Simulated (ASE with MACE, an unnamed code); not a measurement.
# Site preference of W in place of Co in (10-13) twin boundary in hcp Co with 11 % W, 6 of 8 solute atoms at the boundaries (70 atoms), part 2 of 3

Aim: make W in place of Co at several sites of (10-13) twin boundary in hcp Co with 11 % W, 6 of 8 solute atoms at the boundaries (70 atoms), relax each, and compare their energies.

unnamed code; Kohn-Sham DFT, PBE, PAW (set soft_2), plane waves.

The cell: 62 Co and 8 W. The cell is under 6 Å thick along one periodic direction. Spin–orbit coupling is left out.

So far. Step 2 (Single point at the start): The r.m.s. force at the start is 0.16 eV/Å. Step 3 (Relaxation): The relaxation converged after 5 steps, 0.355 eV below its start, with a largest force component of 0.0068 eV/Å.

## 4. Single point at the relaxed geometry

One more single point at the end of the walk gives the fuller output and checks the residual forces.

input.yaml reads:

```yaml
crystal:
  lattice:
    - [8.59978, 0.0, 0.0]
    - [-2.22036, 4.53095, 0.0]
    - [0.0, 0.0, 20.79892]
  atoms:
    - { symbol: Co, position: [0.23358, 0.42971, 0.00056], spin: 1.7 }
    - { symbol: Co, position: [0.94096, 0.21116, 0.06072], spin: 1.7 }
    - { symbol: W, position: [0.48484, 0.36466, 0.05429] }
    - { symbol: Co, position: [0.17997, 0.13481, 0.10271], spin: 1.7 }
    - { symbol: Co, position: [0.7153, 0.2847, 0.11067], spin: 1.7 }
    - { symbol: Co, position: [0.41396, 0.06075, 0.15889], spin: 1.7 }
    [... 58 atom lines left out ...]
    - { symbol: Co, position: [0.13784, 0.85402, 0.6748], spin: 1.7 }
    - { symbol: Co, position: [0.68037, 0.51205, 0.66392], spin: 1.7 }
    - { symbol: Co, position: [0.37987, 0.78629, 0.62241], spin: 1.7 }
    - { symbol: Co, position: [0.91657, 0.94023, 0.60748], spin: 1.7 }
    - { symbol: Co, position: [0.62858, 0.72137, 0.56286], spin: 1.7 }
    - { symbol: Co, position: [0.15648, 0.87778, 0.5591], spin: 1.7 }
magnetization:
  spin_polarized: true
kpoints:
  mp_grid: { grid: [2, 4, 1] }
hamiltonian:
  xc: pbe
scf:
  occupations: { method: fermi_dirac, width: 0.1 }
  lower_state_search: "off"
output:
  forces: true
  stress: true
  populations: true
  dos:
    method: { smearing: { sigma: 0.08 } }
    de: 0.1
    projected:
      site_lists:
        Co: [Co]
        W: [W]
        lower_grain: [0, 1, 2, 3, 4, 5, 6, 7, 8, 9, 10, 11, 12, 13, 14, 15, 16, 17, 18, 35, 36, 37, 38, 39, 40, 41, 42, 43, 44, 45, 46, 47, 48, 49, 50, 51, 52, 53]
        upper_grain: [19, 20, 21, 22, 23, 24, 25, 26, 27, 28, 29, 30, 31, 32, 33, 34, 54, 55, 56, 57, 58, 59, 60, 61, 62, 63, 64, 65, 66, 67, 68, 69]
  eigenvalues: true
  write_density: true
  write_potential: true
  volumetric_format: npy
```

The run is started by

```
dft run input.yaml --threads 6 --pin off --max-ram 102400MiB --backend cuda --events-out ev --progress --plain --runs-dir out
```

Numbers of over 12 decimals in the logs are rounded to 6 here.

The program printed:

```text
[...]
GPU FFT provider: cuFFT
GPU libraries: cuBLAS 13.8.2, cuFFT 12.4.0, cuSOLVER 12.3.4
Crystal: 70 atoms, lattice volume = 810.434 Å³
Basis set: ecut = 420 eV, 15875 PW (Γ), exchange–correlation on 120×72×288 points (8 copies of the dense FFT grid, shifted against one another)
Bands: 763, of which v1, the nominal top of the filled ones, is band 583 counted from 1 (582 counted from 0)
Symmetry: 1 space group operations
[...]
k-points: 6 of 8 (time reversal used)
[...]
Starting moments: Σ|m| = 105.4 μB on 62 of 70 sites
[...]
GPU buffer pool allocated for 311040 grid points (all kernels)
[...]
SCF iter   1: F=—  HF=-400941.912952 eV  |F-HF|=—  |Δ(HF+E_count)|=         —  Δρ=1.15e-1 (↑6.43e-2 ↓1.15e-1)  dr2=8.93e2  dr2_m=1.50e1  M=70.624 μB ∫|m|=77.424 μB  β_m=0.30  ethr=3.10e-3  ⟨swp⟩=4.0  Hψ=26654  notcnv=0  defer=715
[...]
SCF iter  50: F=-400893.718557 eV  HF=-400893.718557 eV  |F-HF|=6.86e-8  |Δ(HF+E_count)|=   2.18e-7  Δρ=1.30e-6 (↑8.10e-7 ↓1.30e-6)  dr2=7.09e-8  dr2_m=4.34e-9  M=74.323 μB ∫|m|=87.047 μB  ethr=8.58e-12  ⟨swp⟩=12.5  Hψ=58984  notcnv=0
SCF 1 converged in 50 iterations: F = -400893.718557 eV  dr2 = 7.09e-8
[...]
SCF converged after 50 iterations
Magnetization: 74.3234 μB (620.1617 up, 545.8383 down)
Absolute magnetization: 87.0718 μB (∫|ρ↑−ρ↓|, with the PAW one-centre terms)
[...]
Per-site moments (μB) at R_I (Å): [(0.993684, 1.013276), (0.176844, 0.935045), (-0.233171, 0.996697), (1.081429, 0.996240), (0.400630, 0.977616), [...]
Free energy (F): -400893.718557 eV
[...]
Internal energy: -400891.237731 eV  (E = F + TS)
E sigma→0 (E₀):  -400892.478144 eV
Entropy (-TS):   -2.480826 eV (-35.440 meV/atom)
Fermi energy:    18.962214 eV
[...]
--- Forces (eV/Å), atoms counted from 1 ---
  atom   1  Co    -0.00268544     0.00060648     0.00014244
  atom   2  Co    -0.00170939    -0.00128608     0.00788596
  atom   3  W      0.00294308     0.00143998     0.00075295
  atom   4  Co     0.00034423     0.00127074    -0.00089789
  atom   5  Co     0.00503996    -0.00058347    -0.00380746
  atom   6  Co     0.00112010     0.00028953    -0.00104154
  atom   7  Co    -0.00278067    -0.00131059    -0.00647920
  atom   8  Co    -0.00055316    -0.00060984    -0.00090814
  atom   9  Co     0.00027373     0.00223514    -0.00217927
  atom  10  Co     0.00166172    -0.00024647    -0.00077420
  atom  11  Co    -0.00062150     0.00041752    -0.00044976
  atom  12  Co    -0.00050381     0.00097459    -0.00014820
  atom  13  Co    -0.00080776    -0.00116935     0.00060192
  atom  14  Co     0.00204488     0.00139286     0.00060189
[...]
atom  69  Co     0.00039146    -0.00023495    -0.00080882
  atom  70  Co    -0.00028528     0.00155413    -0.00085155
  max |Σ_I F_I| component: 8.30e-5 eV/Å
--- Stress (GPa, compression-positive) ---
       -1.348277      -0.311022       0.585223
       -0.311022      -1.839648       0.424789
        0.585223       0.424789       0.257503
  P = ⅓ Tr σ = -0.9768 GPa (-9.768 kbar)
--- Band table (eV; the first three rows and the last of 12) ---
[...]
--- Löwdin populations: 70 sites ---
  site symbol       q [e]    m [muB]
     0     Co     16.7616     0.9876
     1     Co     16.8335     0.1700
     2      W     13.9742    -0.4124
[...]
69     Co     16.7766     1.4714
  spilling = 0.012031 (of n_electrons = 1166.000000)
```

Elapsed: 17 s, on 1 × NVIDIA H100 80GB HBM3 with 6 threads of AMD EPYC 7R13 (Zen 3), shared host; peak memory 2.5 GiB.

That memory is the host's; the program planned 33.2 GiB on the GPU.

Numbers from this run:

```yaml
free_energy: -400893.7186 eV
free_energy_per_atom: -5727.0531 eV/atom
scf_cycles: 50
pressure: -0.9768 GPa
r_m_s_force_component: 0.00158 eV/Å
longest_force: 0.00817 eV/Å
fermi_energy: 18.96 eV
levels_partly_filled_by_over_2_per_cent: 353
total_moment: 74.32 μB
absolute_moment: 87.07 μB
spilling_of_the_projection: 0.01203
```

By region:

```tsv
region	atoms	mean length of the force (eV/Å)
lower grain	38	0.002
upper grain	32	0.002
```

Magnetic moments by element and coordination:

```tsv
element	coordination	atoms	mean moment (μB)	spread	least	most
Co	all	62	1.30	0.387	0.122	1.76
Co	9	2	0.149	0.0275	0.122	0.177
Co	10	3	1.25	0.376	0.865	1.76
Co	11	8	1.15	0.442	0.401	1.53
Co	12	49	1.37	0.295	0.657	1.73
W	all	8	-0.202	0.0433	-0.236	-0.129
W	9	2	-0.129	4.0e-4	-0.130	-0.129
W	10	1	-0.233	0	-0.233	-0.233
W	12	5	-0.225	0.0124	-0.236	-0.204
```

States in the cell by windows of 1 eV, zero at the Fermi level; the larger projections on atomic orbitals stand beside the total:

```tsv
from (eV)	to (eV)	total up	total down	Co d	lower grain	upper grain	Co s	W d
-18	-10	0.0	0.0	0.0	0.0	0.0	0.0	0.0
-10	-9	0.1	0.1	0.0	0.2	0.1	0.2	0.0
-9	-8	1.8	1.9	0.0	2.1	1.6	3.1	0.0
-8	-7	3.0	2.9	0.2	3.3	2.6	4.7	0.1
-7	-6	5.1	4.8	0.7	5.4	4.4	7.4	0.4
-6	-5	16.0	9.4	8.0	14.7	10.5	12.1	3.3
-5	-4	44.2	23.1	43.0	36.7	29.7	11.6	10.1
-4	-3	59.7	37.3	78.5	50.5	44.3	6.2	9.0
-3	-2	82.9	53.7	120.9	68.2	64.3	4.1	6.7
-2	-1	73.7	67.1	127.6	75.5	61.6	3.3	5.6
-1	0	54.3	67.1	109.9	61.2	57.2	3.5	4.4
0	1	20.8	63.7	69.9	44.8	37.2	3.5	8.2
1	2	17.5	38.0	34.2	28.7	23.7	4.5	13.0
2	3	12.2	17.1	10.1	15.3	9.8	5.5	8.9
3	4	9.6	10.6	4.5	8.2	5.6	5.1	3.6
4	5	9.0	9.2	2.8	6.2	4.2	4.8	2.0
```

The curve was stored every 0.10 eV, coarse against its broadening of 0.08 eV, so these counts are rough.

The stored curve holds about 608 of the 1166 electrons; the rest, give or take the few that broadening carries across the Fermi level, lie in deeper levels below its range.

The levels nearest the highest filled one (over half full), pooled over k-points and spins:

```tsv
level less the highest filled one (eV)	occupation
-0.0104	0.534
-0.0062	0.524
-0.0056	0.522
-0.004	0.518
-0.0039	0.518
0	0.508
0.0041	0.498
0.0068	0.491
0.0086	0.487
0.0099	0.483
0.0131	0.476
0.0135	0.475
```

Planar average of the electrostatic potential energy along the normal, with the Fermi level as zero, after a running mean with a triangular window 4 Å wide at its base:

```tsv
height (Å)	potential energy (eV)
0.0	-9.15
0.6	-9.78
1.2	-10.68
1.7	-11.25
2.3	-11.29
2.9	-11.07
3.6	-11.11
4.2	-11.38
4.8	-11.62
5.3	-11.67
5.9	-11.50
6.5	-11.22
7.1	-11.04
7.7	-11.01
8.2	-11.12
8.8	-11.28
9.4	-11.26
10.0	-11.13
10.7	-10.94
11.3	-10.78
11.8	-10.74
12.4	-10.63
13.0	-10.58
13.6	-10.58
14.2	-10.59
14.7	-10.64
15.3	-10.66
15.9	-10.67
16.5	-10.70
17.0	-10.80
17.8	-11.12
18.3	-11.34
18.9	-11.13
19.5	-10.42
20.1	-9.53
20.7	-9.12
```

Spin density in the cb plane at fractional x = 0.161, with atoms of Co and W within 0.2 Å of it.

Ten even steps from '0' (-0.1 e/Å³) to '9' (4.4 e/Å³), each cell a mean:
```
00000000000121000033100014300002310000000000
00000000000493000188100039500005920000000000
00000000000131000022000012100001200000000000
10000010000000000000000000000000000001100000
30000142000000000000000000000000000004410000
10000121000000000000000000000000000002200000
00000000000010000011000001000000100000000000
00000000000372000167100028400004710000000000
00000000000362000156100027400003610000000000
00000000000000000000000001000000000000000000
10000010000000000000000000000000000002200000
20000121000000000000000000000000000003200000
00000000000000000000000000000000000000000000
```
Columns run along c (16.0 Å, from fractional 0.12 to 0.89 of the cell), rows up along b (5.0 Å). Atoms in or near the plane, at fractional coordinates: Co at (0.33, 0.36), Co at (0.44, 0.37), Co at (0.67, 0.36), Co at (0.56, 0.36), Co at (0.33, 0.85), Co at (0.44, 0.87), Co at (0.67, 0.85), Co at (0.56, 0.88).

Valence density in the cb plane at fractional x = 0.161, with atoms of Co and W within 0.2 Å of it. It is the smooth field of the valence electrons, not physical close to the nuclei.

Values in e/Å³, 7 rows by 16 columns, each cell a mean:
```
 1  0  0  0  0  0 11  7  2 19  1 19  3  5 11  0
 1  1  2  0  1  1  6  3  1  6  0  5  1  2  4  1
 0  3 15  0  8  3  0  0  0  0  0  0  0  0  0  3
 1  1  2  0  1  1  4  3  1  6  0  5  1  2  4  1
 2  0  0  0  0  0 13  7  2 20  1 19  3  5 12  0
 0  2 10  0  4  1  1  1  0  1  0  1  0  1  1  2
 0  2 11  0  5  1  1  0  0  1  0  1  0  0  1  2
```
Columns run along c (16.0 Å, from fractional 0.00 to 0.77 of the cell), rows up along b (5.0 Å). Atoms in or near the plane, at fractional coordinates: Co at (0.10, 0.13), Co at (0.33, 0.36), Co at (0.44, 0.37), Co at (0.67, 0.36), Co at (0.56, 0.36), Co at (0.10, 0.64), Co at (0.33, 0.85), Co at (0.44, 0.87), Co at (0.67, 0.85), Co at (0.56, 0.88).

353 levels are partly filled, by over 2 % (on the run's k-points), as in a metal. The cell holds a total moment of 74.3 μB; no search proves this magnetic order the lowest. Within 0.4 eV of the Fermi level the largest share is Co d (87 % of the projected weight).

## 5. W on a site of Co, site Co2

The site has 9 bonded neighbours (Co6W3) at 2.43 Å on average, in the lower grain. The change is made in the relaxed cell and the atoms are relaxed again, with spin allowed.

input.yaml, the sections that differ from step 4:

```yaml
crystal:
  lattice:
    - [8.59978, 0.0, 0.0]
    - [-2.22036, 4.53095, 0.0]
    - [0.0, 0.0, 20.79892]
  atoms:
    - { symbol: Co, position: [0.23358, 0.42971, 0.00056], spin: 1.7 }
    - { symbol: W, position: [0.94096, 0.21116, 0.06072], spin: 1.7 }
    - { symbol: W, position: [0.48484, 0.36466, 0.05429] }
    - { symbol: Co, position: [0.17997, 0.13481, 0.10271], spin: 1.7 }
    - { symbol: Co, position: [0.7153, 0.2847, 0.11067], spin: 1.7 }
    [... atom lines 6 to 70 left out ...]
output:
  forces: true
  eigenvalues: true
relax:
  f_tol: 0.05
  max_steps: 90
# magnetization, kpoints, hamiltonian, scf: as in step 4
```

The program printed:

```text
[...]
GPU FFT provider: cuFFT
GPU libraries: cuBLAS 13.8.2, cuFFT 12.4.0, cuSOLVER 12.3.4
Crystal: 70 atoms, lattice volume = 810.434 Å³
Basis set: ecut = 420 eV, 15875 PW (Γ), exchange–correlation on 120×72×288 points (8 copies of the dense FFT grid, shifted against one another)
Bands: 762, of which v1, the nominal top of the filled ones, is band 582 counted from 1 (581 counted from 0)
Symmetry: 1 space group operations
[...]
k-points: 6 of 8 (time reversal used)
[...]
Starting moments: Σ|m| = 105.4 μB on 62 of 70 sites
[...]
GPU buffer pool allocated for 311040 grid points (all kernels)
[...]
SCF iter   1: F=—  HF=-406202.446814 eV  |F-HF|=—  |Δ(HF+E_count)|=         —  Δρ=1.30e-1 (↑7.15e-2 ↓1.30e-1)  dr2=1.15e3  dr2_m=2.12e1  M=66.553 μB ∫|m|=73.086 μB  β_m=0.30  ethr=3.10e-3  ⟨swp⟩=4.1  Hψ=26652  notcnv=0  defer=726
[...]
SCF iter   3: F=—  HF=-406167.862200 eV  |F-HF|=—  |Δ(HF+E_count)|=   1.20e-1  Δρ=1.47e-1 (↑8.70e-2 ↓1.47e-1)  dr2=7.65e2  dr2_m=1.44e1  M=68.911 μB ∫|m|=77.127 μB  β_m=0.30  ethr=3.10e-3  ⟨swp⟩=3.0  Hψ=18629  notcnv=0  defer=1158
[...]
SCF iter  11: F=—  HF=-406150.112421 eV  |F-HF|=—  |Δ(HF+E_count)|=   8.76e-2  Δρ=1.03e-2 (↑1.03e-2 ↓6.52e-3)  dr2=9.73e-1  dr2_m=4.09e-1  M=74.096 μB ∫|m|=85.790 μB  β_m=0.30  ethr=2.90e-5  ⟨swp⟩=1.7  Hψ=9746  notcnv=0  defer=1121
[...]
SCF iter  13: F=—  HF=-406150.353534 eV  |F-HF|=—  |Δ(HF+E_count)|=   1.41e-1  Δρ=1.66e-2 (↑1.36e-2 ↓1.66e-2)  dr2=7.18e0  dr2_m=2.60e-1  M=74.058 μB ∫|m|=85.983 μB  β_m=0.02  ethr=2.90e-5  ⟨swp⟩=2.1  Hψ=16523  notcnv=0  defer=1117  recentre
[...]
SCF iter  33: F=—  HF=-406150.203961 eV  |F-HF|=—  |Δ(HF+E_count)|=   4.26e-6  Δρ=7.73e-5 (↑4.41e-5 ↓7.73e-5)  dr2=1.27e-4  dr2_m=5.31e-6  M=74.004 μB ∫|m|=86.107 μB  β_m=0.21  ethr=5.37e-9  ⟨swp⟩=10.0  Hψ=35264  notcnv=0
SCF iter  34: F=-406150.203950 eV  HF=-406150.203959 eV  |F-HF|=8.78e-6  |Δ(HF+E_count)|=   2.41e-6  Δρ=3.00e-5 (↑2.01e-5 ↓3.00e-5)  dr2=1.22e-5  dr2_m=2.10e-6  M=74.003 μB ∫|m|=86.106 μB  ethr=5.37e-9  ⟨swp⟩=3.0  Hψ=21652  notcnv=0
SCF 1 converged in 34 iterations: F = -406150.203950 eV  dr2 = 1.22e-5
[...]
relax step   1: F+E_penalty+E_count = -406150.20394988 eV  Δ(F+E_penalty+E_count) = +0.000e0 eV  max|allowed force component| = 4.084e0 eV/Å  Δτ_max = 0.0000 Å  (34 SCF iters, dr2 threshold 6.25e-5 eV, accepted)
[...]
relax step   2: F+E_penalty+E_count = -406150.94386782 eV  Δ(F+E_penalty+E_count) = -7.399e-1 eV  max|allowed force component| = 5.144e-1 eV/Å  Δτ_max = 0.1562 Å  (21 SCF iters, dr2 threshold 1.00e-4 eV, accepted)
[...]
relax step   3: F+E_penalty+E_count = -406150.81907749 eV  Δ(F+E_penalty+E_count) = +1.248e-1 eV  max|allowed force component| = 7.858e-1 eV/Å  Δτ_max = 0.2000 Å  (27 SCF iters, dr2 threshold 1.65e-5 eV, rejected (line search))
[...]
relax step   4: F+E_penalty+E_count = -406151.05204388 eV  Δ(F+E_penalty+E_count) = -1.082e-1 eV  max|allowed force component| = 8.133e-2 eV/Å  Δτ_max = 0.0774 Å  (41 SCF iters, accepted)
[...]
relax step   5: F+E_penalty+E_count = -406151.05367035 eV  Δ(F+E_penalty+E_count) = -1.626e-3 eV  max|allowed force component| = 2.401e-2 eV/Å  Δτ_max = 0.0211 Å  (25 SCF iters, accepted)
SCF converged after 25 iterations
Magnetization: 73.7024 μB (618.3512 up, 544.6488 down)
Absolute magnetization: 85.7946 μB (∫|ρ↑−ρ↓|, with the PAW one-centre terms)
[...]
Per-site moments (μB) at R_I (Å): [(0.812053, 1.006921), (0.00396754, 0.984026), (-0.216612, 0.999054), (0.997637, 1.016697), (0.280918, 0.996669), [...]
Free energy (F): -406151.053670 eV
[...]
Internal energy: -406148.575201 eV  (E = F + TS)
E sigma→0 (E₀):  -406149.814436 eV
Entropy (-TS):   -2.478470 eV (-35.407 meV/atom)
Fermi energy:    19.166803 eV
[...]
Σ components = -406151.053670   (vs F -406151.053670, Δ=0.00e0)
--- Forces (eV/Å), atoms counted from 1 ---
  atom   1  Co    -0.00340098    -0.00543868    -0.00665332
  atom   2  W      0.00005573     0.00155821    -0.00997525
  atom   3  W     -0.00334104    -0.00116874    -0.00306543
  atom   4  Co    -0.00222310    -0.00916263     0.00607238
[...]
atom  70  Co    -0.00107986     0.00043411    -0.00089744
  max |Σ_I F_I| component: 9.87e-5 eV/Å
--- Band table (eV; the first three rows and the last of 12) ---
[...]
--- Relaxed structure (5 steps of the walk, 4 accepted, 0 SCFs on fresh bases) ---
  F+E_penalty+E_count = -406151.05367035 eV   max|allowed force component| = 2.401e-2 eV/Å
  atoms:
    - { symbol: Co, position: [0.233758, 0.431867, -0.000130894] }
    - { symbol: W, position: [0.928171, 0.200824, 0.064632] }
    - { symbol: W, position: [0.481166, 0.361144, 0.054362] }
    - { symbol: Co, position: [0.183208, 0.129489, 0.103892] }
[...]
- { symbol: Co, position: [0.156301, 0.879285, 0.559085] }
```

Elapsed: 46 s, on 1 × NVIDIA H100 80GB HBM3 with 6 threads; peak memory 2.4 GiB.

That memory is the host's; the program planned 33.2 GiB on the GPU.

The relaxation converged after 5 steps, 0.850 eV below its start, with a largest force component of 0.024 eV/Å.

Local excerpt of 10 atoms (numbers count through the whole input) about the W atom, after relaxation; x, y, z are measured from there.

```tsv
atom	x	y	z	distance (Å)	bonds	moment (μB)
W2	0.00	0.00	0.00	0.00	9	0.00
Co7	0.33	0.11	2.36	2.39	12	0.89
Co5	-2.12	0.40	1.09	2.42	11	0.28
Co40	-0.97	-1.94	1.11	2.43	11	0.30
Co4	2.35	-0.32	0.82	2.51	12	1.00
Co39	1.27	2.02	0.82	2.52	12	1.35
W20	-0.14	0.00	-2.52	2.53	9	-0.05
W37	-1.12	2.26	-0.43	2.55	9	-0.08
W37	1.10	-2.28	-0.43	2.57	9	-0.08
Co1	2.11	1.05	-1.35	2.72	12	0.81
```

The column of bonds counts only the pairs Co-Co within 3.02 Å, Co-W within 3.02 Å, W-W within 3.02 Å; other neighbours, such as metal atoms beside each other in a compound, aren't counted, and periodic images can show an atom twice.

The largest move is 0.20 Å, by W20.

## 6. W on a site of Co, site Co46

The site has 12 bonded neighbours (Co11W) at 2.51 Å on average, in the lower grain. 

Input and log are left out; they have the form of those shown for this kind of step.

Wall time 42 s (1 × NVIDIA H100 80GB HBM3 with 6 threads of AMD EPYC 7R13 (Zen 3), shared host); peak memory 2.4 GiB.

That memory is the host's; the program planned 33.2 GiB on the GPU.

The relaxation converged after 5 steps, 0.319 eV below its start, with a largest force component of 0.012 eV/Å.

Local excerpt of 13 atoms (numbers count through the whole input) about the W atom, after relaxation; x, y, z are measured from there.

```tsv
atom	x	y	z	distance (Å)	bonds	moment (μB)
W46	0.00	0.00	0.00	0.00	12	-0.17
Co14	0.15	-1.34	2.08	2.48	12	1.02
Co12	-2.11	-0.95	0.90	2.49	12	1.07
Co49	-0.96	1.00	2.06	2.49	12	0.77
Co11	1.11	-2.23	-0.09	2.49	12	0.82
Co48	2.25	-0.36	1.06	2.51	12	0.45
Co13	1.10	2.02	1.09	2.55	12	0.31
Co9	-1.09	-1.91	-1.28	2.55	12	1.21
Co11	-1.11	2.30	-0.09	2.56	12	0.82
Co8	2.03	-0.27	-1.54	2.56	12	0.65
Co44	-2.26	0.39	-1.25	2.61	12	1.45
Co41	-0.22	0.01	-2.62	2.63	12	0.98
W43	0.93	2.07	-1.58	2.76	12	-0.10
```

The column of bonds counts only the pairs Co-Co within 3.02 Å, Co-W within 3.02 Å, W-W within 3.11 Å; other neighbours, such as metal atoms beside each other in a compound, aren't counted, and periodic images can show an atom twice.

The largest move is 0.17 Å, by W43.

## 7. W on a site of Co, site Co50

The site has 12 bonded neighbours (Co10W2) at 2.53 Å on average, in the lower grain. 

Input and log are left out; they have the form of those shown for this kind of step.

The job ended after 44 s (1 × NVIDIA H100 80GB HBM3 with 6 threads of AMD EPYC 7R13 (Zen 3), shared host; peak memory 2.4 GiB; 2.7 min of CPU time).

That memory is the host's; the program planned 33.2 GiB on the GPU.

The relaxation converged after 5 steps, 0.450 eV below its start, with a largest force component of 0.020 eV/Å.

The surroundings of the W atom, after relaxation, nearest first, numbered as they follow in the input and with coordinates relative to it.

```tsv
atom	x	y	z	distance (Å)	bonds	moment (μB)
W50	0.00	0.00	0.00	0.00	12	-0.11
Co52	2.17	-0.39	1.00	2.42	11	1.11
Co17	1.06	1.95	1.00	2.43	11	1.17
Co15	-1.21	2.20	-0.06	2.51	12	1.13
Co15	1.01	-2.33	-0.06	2.54	12	1.13
Co12	0.92	1.87	-1.48	2.56	12	1.12
W51	-2.13	-1.13	0.88	2.57	12	-0.13
Co47	2.06	-0.49	-1.48	2.58	12	1.14
Co18	-1.04	0.90	2.23	2.62	12	1.39
Co53	0.13	-1.40	2.24	2.64	12	1.43
Co13	-2.32	0.27	-1.25	2.65	12	0.49
W45	-0.14	-0.21	-2.65	2.66	12	-0.17
Co48	-1.19	-2.10	-1.30	2.74	12	0.89
```

The column of bonds counts only the pairs Co-Co within 3.02 Å, Co-W within 3.02 Å, W-W within 3.02 Å; other neighbours, such as metal atoms beside each other in a compound, aren't counted, and periodic images can show an atom twice.

The largest move is 0.12 Å, by W51.

## 8. W on a site of Co, site Co57

The site has 12 bonded neighbours (Co9W3) at 2.55 Å on average, in the upper grain. 

Input and log are left out; they have the form of those shown for this kind of step.

Elapsed: 2.3 min, on 1 × NVIDIA H100 80GB HBM3 with 6 threads of AMD EPYC 7R13 (Zen 3), shared host; peak memory 2.4 GiB; 8.4 min of CPU time.

That memory is the host's; the program planned 33.2 GiB on the GPU.

The relaxation converged after 17 steps, 1.01 eV below its start, with a largest force component of 0.026 eV/Å.

(Part 2 of 3 ends here.)

[Logs are printed without paths, hosts, clocks, repeated set-up lines and the standing remarks that a program may print on its own settings, such as how far it seeks lower states.]

[Hosts, paths, dates, database ids (printed as entryN), source tags and the programs' standing remarks are cut or masked in the printed files.]
